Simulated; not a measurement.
## Scatterers in a linear Al chain

Wanted: T(E), conductance and thermopower of the chain with each of a few defects.

Method: DFT PBE, plane waves, PAW; relaxation of a chain's period, in the first sound run; inputs show where later runs differ.

### Step 1. Set-up

The cell holds 1 atom: 1 Al. Cell: a = 7.500 Å, b = 7.500 Å, c = 2.251 Å, α = 90.0°, β = 90.0°, γ = 90.0°. Vacuum lies along a and b. The structure's axis is c.

### Step 2. The relaxed wire

Band widths follow the bond lengths, so the chain is relaxed first. The atoms and the third cell vector are free; the box across stays fixed as vacuum. Moments are seeded so that a magnetic state can form if it lies lower. A Fermi-Dirac smearing is set since the result may be a metal. The pressure printed is a third of the stress's trace over the whole box, vacuum included; only the stress along the axis is relaxed.

File input.yaml:

```yaml
crystal:
  lattice:
    - [7.5, 0.0, 0.0]
    - [0.0, 7.5, 0.0]
    - [0.0, 0.0, 2.2506]
  atoms:
    - { symbol: Al, position: [0.5, 0.5, 0.0], spin: 0.5 }
magnetization:
  spin_polarized: true
kpoints:
  mp_grid: { grid: [1, 1, 36] }
scf:
  occupations: { method: fermi_dirac, width: 0.05 }
hamiltonian:
  xc: pbe
relax:
  cell: { fix: [a, b, alpha, beta, gamma] }
  max_steps: 60
```

Run with:

```
$ dft run input.yaml --threads 4 --pin off --max-ram 8192MiB --backend cpu --events-out ev --progress --plain --runs-dir out
```

Numbers of over 12 decimals in the logs are rounded to 6 here.

The log of the run:

```text
Engine: dft, aarch64-unknown-linux-gnu
Pseudopotentials: kind: paw
Pseudopotential: Al, paw, valence charge 3, recommended cutoff 420 eV (normal), Al.paw
Functional definition: PBE
  parameter kappa = 0.804
  parameter beta = 0.066725
  exchange = pbe_x(kappa = kappa, mu = beta*pi^2/3)
  correlation = pbe_c(beta = beta)
Crystal: 1 atoms, lattice volume = 126.596 Å³
Basis set: ecut = 420 eV, 2463 PW (Γ), exchange–correlation on 108×108×32 points (8 copies of the dense FFT grid, shifted against one another)
Bands: 6, of which v1, the nominal top of the filled ones, is band 2 counted from 1 (1 counted from 0)
Symmetry: 16 space group operations
Space group: P4/mmm (ITA 123), of the structure as read, at distance tolerance 5.0e-5 Å
Magnetic group: BNS 123.339 (UNI 999), of the structure as read, at distance tolerance 5.0e-5 Å
k-points: 19 of 36
Non-local potential: Al, projectors of the file, l = 0: 2, l = 1: 2, l = 2: 1
PAW form: soft (Blöchl's): semilocal exchange-correlation on the pseudo side does not see the compensation charge
PAW one-centre angular grid: Al, 110 points (default); XC on 64 Gauss nodes
Initial density: superposition of atomic densities (neutral atoms: chi_scale 0, normalization atom)
Starting moments: Σ|m| = 0.5 μB on 1 of 1 site
Initial wavefunctions: pseudopotential atomic-orbital guess
Functional: x = pbe(κ = 0.804, μ = 0.219515), c = pbe(β = 0.066725)
SCF iter   1: F=—  HF=-535.624706 eV  |F-HF|=—  |Δ(HF+E_count)|=         —  Δρ=1.09e-2 (↑8.44e-3 ↓1.09e-2)  dr2=6.71e-1  dr2_m=7.73e-3  M=0.274 μB ∫|m|=0.274 μB  β_m=0.30  ethr=3.10e-3  ⟨swp⟩=6.4  Hψ=2669  notcnv=0
preconditioner: auto → LDOS  [metal: Δε(μ)=0.097 eV  Ē_g=7.841 eV  σ=0.050 eV  W_gap=0.45  n_scr=8 (ndim 8)  ℏωp=5.5 eV  f_vac=0.381  D(μ)=1.32/eV (n_scr^D=8)]
spin=Collinear: LDOS preconditioning applied to the charge; magnetization (m = ρ↑ − ρ↓) channel mixes plain (no charge-response kernel on spin).
SCF iter   2: F=—  HF=-535.526384 eV  |F-HF|=—  |Δ(HF+E_count)|=   9.83e-2  Δρ=8.03e-3 (↑6.17e-3 ↓8.03e-3)  dr2=3.74e-1  dr2_m=4.78e-3  M=0.243 μB ∫|m|=0.243 μB  β_m=0.30  ethr=3.10e-3  ⟨swp⟩=2.1  Hψ=640  notcnv=0  defer=16
preconditioner: auto → none  [insulator: Δε(μ)=0.147 eV  Ē_g=7.954 eV  σ=0.050 eV  W_gap=0.62  n_scr=8 (ndim 8)  ℏωp=5.7 eV  f_vac=0.414  D(μ)=1.18/eV (n_scr^D=8)  ε∞_Penn≈1.5]
SCF iter   3: F=—  HF=-535.378825 eV  |F-HF|=—  |Δ(HF+E_count)|=   1.48e-1  Δρ=3.21e-3 (↑3.21e-3 ↓2.73e-3)  dr2=1.39e-2  dr2_m=2.96e-3  M=0.213 μB ∫|m|=0.213 μB  β_m=0.30  ethr=3.10e-3  ⟨swp⟩=2.4  Hψ=434  notcnv=0  defer=16
SCF iter   4: F=—  HF=-535.403593 eV  |F-HF|=—  |Δ(HF+E_count)|=   2.48e-2  Δρ=1.80e-3 (↑1.57e-3 ↓1.80e-3)  dr2=4.56e-3  dr2_m=1.72e-3  M=0.195 μB ∫|m|=0.196 μB  β_m=0.30  ethr=4.63e-4  ⟨swp⟩=2.8  Hψ=472  notcnv=0  defer=19
SCF iter   5: F=—  HF=-535.410619 eV  |F-HF|=—  |Δ(HF+E_count)|=   7.03e-3  Δρ=9.94e-4 (↑9.94e-4 ↓9.35e-4)  dr2=2.63e-5  dr2_m=1.08e-3  M=0.178 μB ∫|m|=0.180 μB  β_m=0.30  ethr=1.52e-4  ⟨swp⟩=2.8  Hψ=410  notcnv=0  defer=19
SCF iter   6: F=—  HF=-535.411877 eV  |F-HF|=—  |Δ(HF+E_count)|=   1.26e-3  Δρ=7.82e-4 (↑7.82e-4 ↓7.74e-4)  dr2=2.64e-6  dr2_m=7.02e-4  M=0.164 μB ∫|m|=0.166 μB  β_m=0.30  ethr=8.77e-7  ⟨swp⟩=2.4  Hψ=376  notcnv=0  defer=19
SCF iter   7: F=—  HF=-535.412770 eV  |F-HF|=—  |Δ(HF+E_count)|=   8.93e-4  Δρ=6.45e-4 (↑6.39e-4 ↓6.45e-4)  dr2=3.36e-7  dr2_m=4.79e-4  M=0.151 μB ∫|m|=0.153 μB  β_m=0.30  ethr=8.81e-8  ⟨swp⟩=2.1  Hψ=383  notcnv=0  defer=19
Mixer restart at iter 7: flushing history
spin-set hold released at iteration 7 (site moments contracting): the magnetisation degrees of freedom join the quasi-Newton model from the next iteration; the mixer history was flushed
SCF iter   8: F=—  HF=-535.413443 eV  |F-HF|=—  |Δ(HF+E_count)|=   6.73e-4  Δρ=5.44e-4 (↑5.43e-4 ↓5.44e-4)  dr2=3.16e-8  dr2_m=3.42e-4  M=0.138 μB ∫|m|=0.140 μB  β_m=0.43  ethr=1.12e-8  ⟨swp⟩=2.8  Hψ=317  notcnv=0  defer=19
SCF iter   9: F=—  HF=-535.415368 eV  |F-HF|=—  |Δ(HF+E_count)|=   1.92e-3  Δρ=2.97e-4 (↑2.97e-4 ↓2.96e-4)  dr2=1.81e-8  dr2_m=1.02e-4  M=0.085 μB ∫|m|=0.088 μB  β_m=0.44  ethr=1.05e-9  ⟨swp⟩=4.1  Hψ=482  notcnv=0  defer=19
SCF iter  10: F=—  HF=-535.416627 eV  |F-HF|=—  |Δ(HF+E_count)|=   1.26e-3  Δρ=1.36e-4 (↑1.29e-4 ↓1.36e-4)  dr2=1.77e-6  dr2_m=2.02e-5  M=0.033 μB ∫|m|=0.034 μB  β_m=0.73  ethr=6.03e-10  ⟨swp⟩=5.1  Hψ=471  notcnv=0  defer=19
SCF iter  11: F=—  HF=-535.416830 eV  |F-HF|=—  |Δ(HF+E_count)|=   2.03e-4  Δρ=1.97e-5 (↑1.97e-5 ↓1.51e-5)  dr2=1.67e-7  dr2_m=3.40e-7  M=-0.003 μB ∫|m|=0.003 μB  β_m=0.69  ethr=6.03e-10  ⟨swp⟩=5.2  Hψ=504  notcnv=0  defer=19
SCF iter  12: F=—  HF=-535.416832 eV  |F-HF|=—  |Δ(HF+E_count)|=   2.17e-6  Δρ=3.53e-6 (↑3.53e-6 ↓3.41e-6)  dr2=8.39e-10  dr2_m=1.38e-8  M=0.000 μB ∫|m|=0.000 μB  β_m=0.84  ethr=6.03e-10  ⟨swp⟩=4.9  Hψ=563  notcnv=0
SCF iter  13: F=—  HF=-535.416832 eV  |F-HF|=—  |Δ(HF+E_count)|=   4.98e-8  Δρ=1.21e-6 (↑1.21e-6 ↓1.12e-6)  dr2=2.81e-10  dr2_m=1.56e-9  M=-0.000 μB ∫|m|=0.000 μB  β_m=0.92  ethr=2.80e-11  ⟨swp⟩=4.0  Hψ=506  notcnv=0
SCF iter  14: F=—  HF=-535.416832 eV  |F-HF|=—  |Δ(HF+E_count)|=   1.98e-8  Δρ=7.04e-8 (↑6.98e-8 ↓7.04e-8)  dr2=8.45e-14  dr2_m=5.69e-12  M=-0.000 μB ∫|m|=0.000 μB  β_m=0.96  ethr=9.38e-12  ⟨swp⟩=3.8  Hψ=473  notcnv=0
SCF iter  15: F=-535.416832 eV  HF=-535.416832 eV  |F-HF|=5.68e-13  |Δ(HF+E_count)|=  6.82e-11  Δρ=9.60e-9 (↑9.60e-9 ↓8.72e-9)  dr2=9.71e-15  dr2_m=9.65e-14  M=-0.000 μB ∫|m|=0.000 μB  ethr=1.00e-12  ⟨swp⟩=2.0  Hψ=381  notcnv=0
WARN: the starting moments were not kept: the SCF closed with an absolute magnetisation of 2.1e-6 μB, where they sum to 0.5 μB in size (1 site). That is at most 0.1 of that sum. Measured as dr2_m measures the in/out step, that magnetisation stands 3.4e-13 eV from none, at or under the dr2_threshold of 1.0e-7 eV: it is no larger than a step whose dr2_m would equal this threshold. The system may hold no moment; this SC [...]
SCF 1 converged in 15 iterations: F = -535.416832 eV  dr2 = 9.71e-15
  greatest PAW one-centre occupation: 0.508 electrons in one spin orbital (limit 2), on the Al atom at site 0 (counted from 0), in its partial waves of l = 0
relax step   1: F+E_penalty+E_count = -535.41683240 eV  Δ(F+E_penalty+E_count) = +0.000e0 eV  max|allowed force component| = 0.000e0 eV/Å  Δτ_max = 0.0000 Å  P = +2.042 GPa  Ω = 126.596 Å³  fix = [a, b, alpha, beta, gamma]  reactions: a +0.205, b +0.205 GPa  (15 SCF iters, dr2 threshold 1.00e-7 eV, accepted)
Crystal: 1 atoms, lattice volume = 132.127 Å³
[...]
SCF iter   5: F=-535.565011 eV  HF=-535.565011 eV  |F-HF|=1.84e-7  |Δ(HF+E_count)|=   6.21e-7  Δρ=5.98e-6 (↑5.98e-6 ↓5.79e-6)  dr2=1.58e-9  dr2_m=4.24e-8  M=-0.002 μB ∫|m|=0.002 μB  β_m=0.86  ethr=3.33e-9  ⟨swp⟩=4.2  Hψ=535  notcnv=0
iter 6 did not close the SCF: its close was put off for a magnetic moment that had not settled (scf_convergence_deferred on its scf_iter line)
SCF iter   6: F=-535.565012 eV  HF=-535.565012 eV  |F-HF|=3.59e-8  |Δ(HF+E_count)|=   5.72e-7  Δρ=3.15e-6 (↑2.08e-6 ↓3.15e-6)  dr2=3.36e-9  dr2_m=8.02e-9  M=-0.001 μB ∫|m|=0.001 μB  β_m=0.93  ethr=5.27e-11  ⟨swp⟩=1.2  Hψ=711  notcnv=0
iter 7 did not close the SCF: its close was put off for a magnetic moment that had not settled (scf_convergence_deferred on its scf_iter line)
SCF iter   7: F=-535.565012 eV  HF=-535.565012 eV  |F-HF|=6.39e-9  |Δ(HF+E_count)|=   1.09e-7  Δρ=1.09e-6 (↑1.09e-6 ↓1.05e-6)  dr2=2.29e-11  dr2_m=1.41e-9  M=-0.000 μB ∫|m|=0.000 μB  β_m=0.96  ethr=5.27e-11  ⟨swp⟩=1.0  Hψ=698  notcnv=0
SCF iter   8: F=-535.565012 eV  HF=-535.565012 eV  |F-HF|=1.55e-11  |Δ(HF+E_count)|=   2.32e-8  Δρ=1.23e-7 (↑1.23e-7 ↓8.24e-8)  dr2=5.88e-11  dr2_m=1.91e-12  M=0.000 μB ∫|m|=0.000 μB  ethr=1.00e-12  ⟨swp⟩=1.0  Hψ=762  notcnv=0
the starting moments were not kept: the SCF closed with an absolute magnetisation of 2.8e-6 μB, where they sum to 0.5 μB in size (1 site). That is at most 0.1 of that sum. Measured as dr2_m measures the in/out step, that magnetisation stands 6.0e-13 eV from none, at or under the dr2_threshold of 1.0e-7 eV: it is no larger than a step whose dr2_m would equal this threshold.
SCF 3 converged in 8 iterations: F = -535.565012 eV  dr2 = 5.88e-11
  greatest PAW one-centre occupation: 0.486 electrons in one spin orbital (limit 2), on the Al atom at site 0 (counted from 0), in its partial waves of l = 0
relax step   3: F+E_penalty+E_count = -535.56501172 eV  Δ(F+E_penalty+E_count) = -2.018e-2 eV  max|allowed force component| = 0.000e0 eV/Å  Δτ_max = 0.0000 Å  P = +0.280 GPa  Ω = 134.939 Å³  energy of the carried Pulay correction = -4.887e-4 eV  fix = [a, b, alpha, beta, gamma]  reactions: a +0.201, b +0.201 GPa  (8 SCF iters, dr2 threshold 1.00e-7 eV, accepted)
[...]
relax step   4: F+E_penalty+E_count = -535.56621365 eV  Δ(F+E_penalty+E_count) = -1.202e-3 eV  max|allowed force component| = 0.000e0 eV/Å  Δτ_max = 0.0000 Å  P = +0.136 GPa  Ω = 135.855 Å³  energy of the carried Pulay correction = -5.407e-4 eV  fix = [a, b, alpha, beta, gamma]  reactions: a +0.200, b +0.200 GPa  (8 SCF iters, dr2 threshold 1.00e-7 eV, accepted)
Basis set: ecut = 420 eV, 2633 PW (Γ), exchange–correlation on 108×108×36 points (8 copies of the dense FFT grid, shifted against one another)
Initial wavefunctions: pseudopotential atomic-orbital guess (no wavefunctions were taken with the density)
iter 1 solved again at ethr=1.05e-6 eV; its pass at ethr=3.10e-3 eV (dr2=3.16e-5 eV) is discarded
SCF iter   1: F=—  HF=-535.567335 eV  |F-HF|=—  |Δ(HF+E_count)|=         —  Δρ=2.57e-5 (↑2.57e-5 ↓2.57e-5)  dr2=3.53e-7  dr2_m=1.05e-13  M=0.000 μB ∫|m|=0.000 μB  β_m=0.30  ethr=1.05e-6  ⟨swp⟩=2.7  Hψ=3252  notcnv=0
preconditioner: auto → none  [insulator: Δε(μ)=0.167 eV  Ē_g=7.089 eV  σ=0.050 eV  W_gap=0.68  n_scr=8 (ndim 8)  ℏωp=5.5 eV  f_vac=0.475  D(μ)=1.27/eV (n_scr^D=8)  ε∞_Penn≈1.6]
SCF iter   2: F=—  HF=-535.567338 eV  |F-HF|=—  |Δ(HF+E_count)|=   3.63e-6  Δρ=1.82e-5 (↑1.82e-5 ↓1.82e-5)  dr2=1.68e-7  dr2_m=8.60e-14  M=0.000 μB ∫|m|=0.000 μB  β_m=0.62  ethr=1.18e-8  ⟨swp⟩=2.1  Hψ=284  notcnv=0
SCF iter   3: F=—  HF=-535.567347 eV  |F-HF|=—  |Δ(HF+E_count)|=   9.00e-6  Δρ=9.76e-7 (↑9.75e-7 ↓9.76e-7)  dr2=1.19e-9  dr2_m=2.92e-14  M=0.000 μB ∫|m|=0.000 μB  β_m=0.72  ethr=5.60e-9  ⟨swp⟩=2.0  Hψ=294  notcnv=0
SCF iter   4: F=—  HF=-535.567347 eV  |F-HF|=—  |Δ(HF+E_count)|=   7.01e-9  Δρ=5.63e-8 (↑5.54e-8 ↓5.63e-8)  dr2=2.69e-11  dr2_m=1.82e-14  M=0.000 μB ∫|m|=0.000 μB  β_m=0.71  ethr=3.96e-11  ⟨swp⟩=2.0  Hψ=290  notcnv=0
SCF iter   5: F=—  HF=-535.567347 eV  |F-HF|=—  |Δ(HF+E_count)|=   8.54e-9  Δρ=4.53e-8 (↑4.53e-8 ↓4.53e-8)  dr2=2.73e-11  dr2_m=1.34e-14  M=0.000 μB ∫|m|=0.000 μB  β_m=0.71  ethr=1.00e-12  ⟨swp⟩=8.1  Hψ=946  notcnv=0
SCF iter   6: F=-535.567347 eV  HF=-535.567347 eV  |F-HF|=3.41e-12  |Δ(HF+E_count)|=  1.34e-10  Δρ=2.67e-8 (↑2.56e-8 ↓2.67e-8)  dr2=6.45e-12  dr2_m=8.51e-15  M=0.000 μB ∫|m|=0.000 μB  ethr=1.00e-12  ⟨swp⟩=4.0  Hψ=818  notcnv=0
the starting moments were not kept: the SCF closed with an absolute magnetisation of 1.1e-6 μB, where they sum to 0.5 μB in size (1 site). That is at most 0.1 of that sum. Measured as dr2_m measures the in/out step, that magnetisation stands 8.9e-14 eV from none, at or under the dr2_threshold of 1.0e-11 eV: it is no larger than a step whose dr2_m would equal this threshold.
SCF 5 converged in 6 iterations: F = -535.567347 eV  dr2 = 6.45e-12
relax step   5: F+E_penalty+E_count = -535.56734720 eV  Δ(F+E_penalty+E_count) = -1.134e-3 eV  max|allowed force component| = 0.000e0 eV/Å  Δτ_max = 0.0000 Å  P = +0.147 GPa  Ω = 135.855 Å³  fix = [a, b, alpha, beta, gamma]  reactions: a +0.206, b +0.206 GPa  stress off target by 2.88e-2 GPa on what of the cell is left free  SCF on the basis re-selected at this cell (its energy is not comparable with the rows above)  (6 SCF iters)
basis re-selected at this cell: Δ(F+E_penalty+E_count) = -1.134e-3 eV, ΔP = +0.011 GPa vs the last step (what re-selecting the basis moved, of the pressure what is left beyond the Pulay correction that the steps carried, after the strain that the cell walked since its last selection, with what the two solves' SCF thresholds leave and, on support functions, any second-order correction that the steps lacked; it is no measure of the basis error at this ecutwfc). The dense FFT grid was sized anew with the basis: this SCF ran on 54×54×18 points, the steps before it on 54×54×16, so part of this shift can come from that change (see relax.cell in the input reference). [rest of the remark cut]
SCF converged after 6 iterations
Magnetization: 0.0000 μB (1.5000 up, 1.5000 down)
Absolute magnetization: 0.0000 μB (∫|ρ↑−ρ↓|, with the PAW one-centre terms)
Spin contamination: 0.0000 ħ² per cell (⟨S²⟩ above its minimum at these occupations)
Per-site moments (μB) at R_I (Å): [(1.7908568646591166e-7, 0.996267)]
Free energy (F): -535.567347 eV
Harris-Foulkes:  -535.567347 eV  (|F-HF|=3.41e-12)
Internal energy: -535.556339 eV  (E = F + TS)
E sigma→0 (E₀):  -535.561843 eV
Entropy (-TS):   -0.011008 eV (-11.008 meV/atom)
Fermi energy:    -2.517210 eV
--- Per-component energies (eV) ---
  E_band       = -16.705831
  E_kinetic    = 19.220523
  E_local      = -73.565392  (includes V_loc(G=0)·N_el)
  E_nonlocal   = 11.198133
  E_hartree    = 27.592665
  E_xc         = -36.813498
  E_vxc        = -24.965564  (∫ρ·V_xc dr)
  E_paw        = -467.448410  (= ΣΔE_a)
  E_vpaw       = -3.778875  (= ΣTr[D̂ρ^β])
  E_aug_tail   = -0.000002  (compensation charges beyond the density's cutoff)
  E_ewald      = -15.740358
  E_smearing   = -0.011008  (= −TS)
  E_closure    = -0.000000  (closes the sum)
  Σ components = -535.567347   (vs F -535.567347, Δ=0.00e0)
--- Forces (eV/Å), atoms counted from 1 ---
  atom   1  Al     0.00000000    -0.00000000     0.00000000
  max |Σ_I F_I| component: 1.97e-31 eV/Å
--- Stress (GPa, compression-positive) ---
        0.205513       0.000000       0.000000
        0.000000       0.205513       0.000000
        0.000000       0.000000       0.028842
  P = ⅓ Tr σ = 0.1466 GPa (1.466 kbar)
--- Relaxed structure (4 steps of the walk, 4 accepted, 1 SCFs on fresh bases) ---
  F+E_penalty+E_count = -535.56734720 eV   max|allowed force component| = 0.000e0 eV/Å   (the final SCF, on the basis selected at the relaxed cell)
  cell:  # Å, volume = 135.8546 Å³
    - [7.5, 0.0, 0.0]
    - [0.0, 7.5, 0.0]
    - [0.0, 0.0, 2.415193]
  atoms:
    - { symbol: Al, position: [0.5, 0.5, 0.0] }
```

The job ended after 4 s (4 threads of Arm Neoverse V2, shared host; peak memory 0.33 GiB).

Relaxation path:

```csv
step,energy less that of the first step (eV),largest force component (eV/Å),pressure (GPa),volume (Å³)
1,0.0000,0.0000,2.04,126.60
2,-0.1280,0.0000,0.78,132.13
3,-0.1482,0.0000,0.28,134.94
4,-0.1494,0.0000,0.14,135.85
5*,-0.1505,0.0000,0.15,135.85
```

Relaxation steps marked * repeat the geometry before them on a plane-wave basis chosen anew for their cell, so energy and pressure can jump there.

```csv
cell as run,before,after,change
c (Å),2.251,2.415,+7.3 %
```

Final coordinates:

```xyz
1
Lattice="7.5000 0.0000 0.0000 0.0000 7.5000 0.0000 0.0000 0.0000 2.4152" Properties=species:S:1:pos:R:3
Al    3.7500    3.7500    0.0000
```

Numbers from this step:

```
energy at zero smearing    : -535.5618 eV
cell length along the wire : 2.415 Å
```

The cell's length comes to 2.415 Å with no moment.

### Step 3. The wire at its relaxed period

This step: DFT PBE, plane waves, PAW; channels and complex bands of a perfect chain.

At the relaxed period the Bloch states of the perfect chain are found at each energy: those that move forward count the open channels, and those that decay describe how a disturbance dies away inside the wire itself. An energy step of 0.035 eV is under the 0.039 eV that the program asks for its thermal average at 300 K.

File input.yaml:

```yaml
crystal:
  lattice:
    - [7.5, 0.0, 0.0]
    - [0.0, 7.5, 0.0]
    - [0.0, 0.0, 2.4151928494]
  atoms:
    - { symbol: Al, position: [0.5, 0.5, 0.0] }
kpoints:
  mp_grid: { grid: [1, 1, 34] }
scf:
  occupations: { method: fermi_dirac, width: 0.05 }
hamiltonian:
  xc: pbe
output:
  transmission:
    e_range: [-2, 2]
    de: 0.035
    kmesh: [1, 1]
    reduced_basis: true
    leads: [[0, 0]]
```

The log of the run:

```text
[...]
Crystal: 1 atoms, lattice volume = 135.855 Å³
Basis set: ecut = 420 eV, 2633 PW (Γ)
Bands: 6, of which v1, the nominal top of the filled ones, is band 2 counted from 1 (1 counted from 0)
Symmetry: 16 space group operations
[...]
k-points: 18 of 34
[...]
SCF iter   1: F=—  HF=-535.565874 eV  |F-HF|=—  |Δ(HF+E_count)|=         —  Δρ=2.06e-3  dr2=6.69e-3  ethr=1.77e-3  ⟨swp⟩=7.1  Hψ=1223  notcnv=0
[...]
SCF iter   6: F=-535.567331 eV  HF=-535.567331 eV  |F-HF|=4.07e-10  |Δ(HF+E_count)|=   7.81e-9  Δρ=4.52e-7  dr2=5.73e-10  ethr=4.36e-10  ⟨swp⟩=2.4  Hψ=384  notcnv=0
SCF 1 converged in 6 iterations: F = -535.567331 eV  dr2 = 5.73e-10
[...]
transmission: 3 of 18 steps passed
transmission: 6 of 18 steps passed
[...]
transmission: 18 of 18 steps passed
SCF converged after 6 iterations
Free energy (F): -535.567331 eV
[...]
Internal energy: -535.556179 eV  (E = F + TS)
E sigma→0 (E₀):  -535.561755 eV
Entropy (-TS):   -0.011152 eV (-11.152 meV/atom)
Fermi energy:    -2.520594 eV
[...]
--- Band table (eV; the first three rows and the last of 18) ---
[...]
--- Transmission ---
  basis      : 497 plane waves across, 3 finite elements along
  points     : 1, standing for a mesh of 1 x 1
  filling    : by the input's occupations and mesh, since the crystals that have channels conduct as metals do. If one of these is a semiconductor, that mesh has misplaced its level
  energies   : 115 from -2.000000 to 1.990000 eV about the Fermi level, 0.035000 eV apart; the leads are filled to 0.000000 eV, and channels, transmission and decay are at -0.005000 eV
  crystal 0  : Al1, at the sites [0, 0], period 2.4152 Å: whole cells are its period
    offset         : up to 0.0000 Å between an atom of the period and one for which it stands
    filled         : 2.4 meV over the level at which it is neutral
    channels       : 2.000000e0 a spin
    conductance    : 2.7549e14 S/m² at 300 K; may be off by some 0.0 % by where its bands' edges are placed, 0.0 % from the distance to neutral
```

The job ended after 4.1 s (4 threads; peak memory 0.36 GiB; 13 s of CPU time).

Numbers from this step:

* channels at the energy nearest the Fermi level, one spin: 2
* conductance of the lead as this run defines it: 2.000 G₀
* band gap: 0 eV

The open channels of the lead, one spin by energy, zero at the Fermi level:

energy (eV), open channels of the lead, one spin and a bar:
```
   -2.000       1.00 ##########
   -1.790       1.00 ##########
   -1.615       1.00 ##########
   -1.405       1.00 ##########
   -1.195       0.00 
   -0.985       0.00 
   -0.810       0.00 
   -0.600       0.00 
   -0.390       0.00 
   -0.215       2.00 ####################
   -0.005       2.00 ####################
    0.205       2.00 ####################
    0.415       2.00 ####################
    0.590       2.00 ####################
    0.800       3.00 ##############################
    1.010       3.00 ##############################
    1.185       3.00 ##############################
    1.395       3.00 ##############################
    1.605       3.00 ##############################
    1.815       3.00 ##############################
```

The slowest values at each energy, most degenerate partners merged, listed up to 1.5 1/Å. Table of Im kz of the slowest decaying states by energy, zero at the Fermi level:

```csv
energy (eV),decay 1 (Å⁻¹),decay 2 (Å⁻¹),decay 3 (Å⁻¹),decay 4 (Å⁻¹)
-2.0000,0.676,1.12,1.25,1.37
-1.7550,0.622,1.09,1.23,1.35
-1.5100,0.564,1.06,1.20,1.33
-1.2650,0.0266,0.499,1.03,1.17
-0.9850,0.0845,0.413,0.996,1.14
-0.7400,0.104,0.319,0.964,1.11
-0.4950,0.114,0.181,0.930,1.08
-0.2500,0.116,0.894,1.05,1.20
-0.0050,0.112,0.858,1.02,1.17
0.2400,0.100,0.819,0.992,1.14
0.4850,0.0794,0.779,0.959,1.11
0.7650,0.0190,0.730,0.919,1.08
1.0100,0.684,0.884,1.05,1.17
1.2550,0.635,0.846,1.02,1.14
1.5000,0.582,0.807,0.984,1.11
1.7450,0.523,0.766,0.951,1.08
```

By hand: the program gives 2.7549 × 10^14 S/m² over the cell's cross-section of 56.25 Å² = 5.625 × 10^-19 m², so one cell conducts 1.550 × 10^-4 S. Divided by G0 = 2e²/h = 7.748 × 10^-5 S this is 2.00 G0, a resistance of 6.45 kΩ.

At the computed energy nearest the Fermi level there are 2 channels a spin, and the thermal average gives 2.00 G₀.

(Part 1 of 4 ends here.)

[Logs are printed without paths, hosts, clocks, repeated set-up lines and the standing remarks that a program may print on its own settings, such as how far it seeks lower states.]

[Hosts, paths, dates, database ids (printed as entryN), source tags and the programs' standing remarks are cut or masked in the printed files.]
